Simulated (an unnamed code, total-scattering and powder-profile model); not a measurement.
# Zn3Mo: G(r) from the structure

Space group Pm-3m (no. 221), a = 3.8254 Å.

| site | atom | x | y | z |
| --- | --- | --- | --- | --- |
| 1a | Mo | 0 | 0 | 0 |
| 3c | Zn | 1/2 | 1/2 | 0 |

A made-up structure: cell and coordinates come from a r2SCAN relaxation of a made-up starting structure.

G(r) = 4πr[ρ(r) − ρ₀] is calculated in real space: each pair gives a Gaussian of variance (Ui + Uj)(1 − δ₂/r² + Qbroad²r²) and weight bi bj/⟨b⟩², damped by exp(−(Qdamp r)²/2) and cut at Qmax. Settings: X-ray weights (bi = Z), Uiso Mo 0.0098, Zn 0.0122 Å², Qmax 30 Å⁻¹, Qdamp 0.06 Å⁻¹, Qbroad 0 Å⁻¹, δ₂ 2.5 Å², r up to 8.0 Å.

Predict G(r) up to 8 Å.

| maximum (Å) | G (Å⁻²) | heaviest pairs near it |
| --- | --- | --- |
| 2.70 | 11.7 | Mo–Zn 2.705 Å, 12 per Mo on average; Zn–Zn 2.705 Å, 8 per Zn on average |
| 3.82 | 1.2 | Zn–Zn 3.825 Å, 6 per Zn on average; Mo–Mo 3.825 Å, 6 per Mo on average |

Weights bi bj/⟨b⟩² an atom pair: Mo–Mo 1.62, Mo–Zn 1.16, Zn–Zn 0.83.

Maxima of clear prominence from the shortest distance on, r in Å (G in Å⁻²): 2.70 (11.7), 3.82 (1.2), 4.68 (9.6), 5.41 (1.4), 6.05 (5.0), 6.62 (-2.3), 7.16 (10.5).

The run (unnamed code, cell relaxation, r2SCAN, Zn3Mo, 4 atoms, k-mesh 7×7×7, cutoff 500 eV) took 6 s on 4 threads of Arm Neoverse V1, shared host.

[A formula made up here can match a known compound.]
